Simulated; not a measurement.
# honeycomb PAs monolayer: gap against applied field, fitted and tested on a withheld row

System: honeycomb PAs monolayer, 1 As and 1 P in the cell. Cell as run: a = 3.423, b = 3.423, c = 19.324 Å, angles 90.0, 90.0, 120.0°, 2 atoms. From the study “Honeycomb PAs monolayer in a perpendicular field”.

Method: plane-wave DFT, PBE-D3(BJ), built-in PAW; response to a field along the normal, atoms held. The program's warnings: xc potential rough in thin density. Semilocal functionals give gaps that are too small, and excitons are not included. The field series itself is without spin-orbit coupling.

The smaller of the gaps on the path and on the k-mesh, counted as 0 under 0.03 eV.

Computed values, one withheld:

```csv
applied field (V/Å),gap (eV)
-0.2,1.7696
-0.1,1.7687
0,1.7677
0.1,?
0.2,1.7653
0.35,1.7632
```

What gap should the row at applied field = 0.1 V/Å hold? Fit a suitable law to the other rows.

**Law.** A field shifts band edges to first order where they sit on different layers and to second order through mixing, so the gap is fitted as a parabola in the field. In symbols, E_g = c0 + c1 F + c2 F², with gap in eV.

**Fit.** Least squares on 5 rows gives c0 = 1.76769, c1 = -0.010736 and c2 = -0.0060121.

```
applied field (V/Å)  computed      fit  computed − fit
               -0.2    1.7696  1.76960         0.00000
               -0.1    1.7687  1.76870         0.00000
                  0    1.7677  1.76769         0.00001
                0.2    1.7653  1.76530         0.00000
               0.35    1.7632  1.76320         0.00000
```

The linear term is -0.0107 eV per V/Å and the quadratic one -0.00601 eV per (V/Å)².

**Prediction.** At applied field = 0.1 V/Å the law predicts 1.76656 eV. The computed value is 1.7666 eV, within one unit of its last digit of the prediction. The row lies between fitted rows, so this is an interpolation. The miss is of the size of the rounding of the printed values.

Wall times in the study that this comes from, which may hold more runs than are used here (PBE-D3(BJ), AsP, 2 atoms, k-mesh 18×18×1, cutoff 420 eV), all on 2 threads of Arm Neoverse V1, shared host:

| run | runs | wall time |
| --- | --- | --- |
| SCF, bands and DOS | 2 | 18 s each |
| SCF and bands | 4 | 8.7 to 8.9 s each |

[Logs are printed without paths, hosts, clocks, repeated set-up lines and the standing remarks that a program may print on its own settings, such as how far it seeks lower states.]

[Hosts, paths, dates, database ids (printed as entryN), source tags and the programs' standing remarks are cut or masked in the printed files.]

[Maps of the electrostatic potential energy from the program leave out the sawtooth potential of an applied field or a dipole correction, so their vacuum need not be flat; planar profiles and work functions include it.]
